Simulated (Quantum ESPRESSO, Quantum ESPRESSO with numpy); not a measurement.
## AlGaN2 ([0001] superlattice of 4 + 4 bilayers, cell built by hand): Seebeck coefficient, 600 K against p-type doping, fitted and tested on a withheld row

The structure was built from a prototype and need not be the compound's stable phase.

System: AlGaN2 ([0001] superlattice of 4 + 4 bilayers, cell built by hand), 4 Ga, 4 Al and 8 N in the cell, space group P3m1. Cell as run: a = 3.148, b = 3.148, c = 20.360 Å, angles 90.0, 90.0, 120.0°, 16 atoms.

Method: DFT PBEsol, scalar-relativistic, plane waves, GBRV ultrasoft pseudopotentials (Quantum ESPRESSO 7.5). Settings shared by all rows: cutoff 45 Ry. Semilocal functionals usually give gaps that are too small, and light masses that are too light along with them. Spin–orbit coupling is left out, which can shift and split bands of the heavier elements. The cell was built by hand with ideal stacking and relaxed free-standing, without a substrate.

Mean of the diagonal.

The table, with one value held back:

```tsv
p-type doping (cm⁻³)	Seebeck coefficient, 600 K (μV/K)
1.000e17	?
1.000e18	655.6
3.000e18	561.0
1.000e19	457.3
3.000e19	363.0
1.000e20	260.9
3.000e20	176.5
1.000e21	132.9
```

Q: Choose a law, fit it, and give the withheld Seebeck coefficient, 600 K (p-type doping = 1.000e17 cm⁻³).

**Law.** For a non-degenerate semiconductor the Seebeck coefficient moves by (k/e) ln 10 = 198 μV/K for each decade of carriers, a straight line in log10 n. Only rows with |S| over 200 μV/K (a picked bound, near the onset of degeneracy) and past any maximum of |S| are used. In symbols, S = c0 + c1 log10 n, with Seebeck coefficient, 600 K in μV/K.

**Fit.** Least squares on 5 rows: the means are 18.9908 for log10 n and 459.56 for the value; the sums about the means are Sxx = 2.50063 and Sxy = -493.812. So c1 = Sxy/Sxx = -197.475 and c0 = 459.56 − c1 × 18.9908 = 4209.76.

```tsv
p-type doping (cm⁻³)	log10 n	computed	fit	computed − fit
1.000e18	18	655.6	655.21	0.39
3.000e18	18.477	561.0	561.01	-0.01
1.000e19	19	457.3	457.74	-0.44
3.000e19	19.477	363.0	363.54	-0.54
1.000e20	20	260.9	260.26	0.64
```

The slope is -197 μV/K a decade, 100 % of the non-degenerate 198.

**Prediction.** At p-type doping = 1.000e17 cm⁻³, log10 n = 17, so the law predicts 852.69 μV/K. The computed value is 854.0 μV/K, 1.31 above the prediction (0.2 % of it). The row lies beyond the fitted rows, so this is an extrapolation. The miss is 2.9 times the rms residual of the fit, 0.46.

Measured cost of this study's runs, whether or not they are used above (Quantum ESPRESSO's pw.x, PBEsol, AlGaN2, 16 atoms, cutoff 45 Ry), all on 4 MPI ranks of Arm Neoverse V1, shared host:

| run | k-mesh | dense mesh | runs | wall time |
| --- | --- | --- | --- | --- |
| SCF | 6×6×1 | – | 1 | 2.4 min |
| cell relaxation | 9×9×1 | – | 1 | 16 min |
| SCF | 9×9×1 | – | 1 | 3.6 min |
| states at fixed density | 18×18×2 | 18×18×2 | 1 | 4 min |
| bands at fixed density | – | – | 2 | 3.9 to 6.1 min each |

Each time is that of one step. Some steps read the files of earlier runs, which need not all be listed here.

[Launcher and loader lines and one remark on files are left out of these logs.]

[Logs are printed without paths, hosts, clocks, repeated set-up lines and the standing remarks that a program may print on its own settings, such as how far it seeks lower states.]

[Hosts, paths, dates, database ids (printed as entryN), source tags and the programs' standing remarks are cut or masked in the printed files.]
